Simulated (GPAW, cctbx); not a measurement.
# Reading charge transfer from structure factors

GaAs, F-43m (no. 216), a = 5.7715 Å, b = 5.7715 Å, c = 5.7715 Å, α = 90.00°, β = 90.00°, γ = 90.00°.

```csv
atom,mult.,x,y,z
As1,4,1/4,3/4,3/4
Ga1,4,0,0,0
```

The structure was built from the zinc-blende structure type, with a starting volume within about 10 % of a database entry's, and then relaxed; it need not be the stable form.

Absolute values of the static structure factors of the conventional cell from DFT (PBE, GPAW) against free spherical atoms, in electrons:

| hkl | d (Å) | free atoms | crystal |
| --- | --- | --- | --- |
| 111 | 3.332 | 155.92 | 156.53 |
| 020 | 2.886 | 5.70 | 6.08 |
| 022 | 2.041 | 191.29 | 190.88 |
| 131 | 1.740 | 127.08 | 126.55 |
| 222 | 1.666 | 5.19 | 5.09 |
| 040 | 1.443 | 164.39 | 164.18 |
| 133 | 1.324 | 110.93 | 111.18 |
| 042 | 1.290 | 5.79 | 5.65 |
| 242 | 1.178 | 145.78 | 145.98 |
| 333 | 1.111 | 99.07 | 99.19 |

**Question.** Which way does charge move, and which reflections show it best?

Project each element's phase sum on the total phase. |F| rises if density moves to atoms that scatter in phase and falls if it moves to atoms that scatter against it; the rule is for low angles, since changes of shape take over beyond. Where all elements are in phase the terms compete, and the compactness of the donor's and the acceptor's density matters too.

| hkl | As in phase | Ga in phase | change (e) | (%) |
| --- | --- | --- | --- | --- |
| 111 | +2.9 | +2.7 | +0.61 | +0.4 |
| 020 | +4.0 | -4.0 | +0.38 | +6.6 |
| 022 | +4.0 | +4.0 | -0.41 | -0.2 |
| 131 | +2.9 | +2.7 | -0.53 | -0.4 |
| 222 | +4.0 | -4.0 | -0.10 | -2.0 |
| 040 | +4.0 | +4.0 | -0.21 | -0.1 |
| 133 | +2.9 | +2.7 | +0.25 | +0.2 |
| 042 | +4.0 | -4.0 | -0.14 | -2.4 |

Low-angle reflections that set elements apart and change by more than 0.05 e: 020. The sign fits a gain of density on As and a loss on Ga. The best witness is 020, +6.6 %, where As enters with +4.0. The real-space density agrees: Voronoi charges As -0.15, Ga +0.15 e. The shortest bond, As–Ga, has Δρ = +0.12 e/Å³ at its midpoint, a covalent bond charge.

Measured cost of the runs behind these results (GaAs), on shared hosts:

| program | run | level | atoms | k-mesh | cutoff | hardware | wall time |
| --- | --- | --- | --- | --- | --- | --- | --- |
| GPAW | relaxation | PBE | 2 | 5×5×5 | 570 eV | 4 MPI ranks of Intel Xeon at 2.50GHz (Skylake/Cascade Lake) | 29 s |
| GPAW | SCF and density | PBE | 2 | 6×6×6 | 450 eV | 4 MPI ranks of Intel Xeon at 2.50GHz (Skylake/Cascade Lake) | 11 s |
| cctbx | structure factors | – | – | – | – | 1 thread of Intel Xeon at 2.50GHz (Skylake/Cascade Lake) | 0.75 s |

Each time is that of one step. Some steps read the files of earlier runs, which need not all be listed here.

[Outputs are excerpts: Python notices, other lines and further rows are left out; steps that failed or that the build refused (PBEsol, TPSS) are not shown.]

[Logs are printed without paths, hosts, clocks, repeated set-up lines and the standing remarks that a program may print on its own settings, such as how far it seeks lower states.]
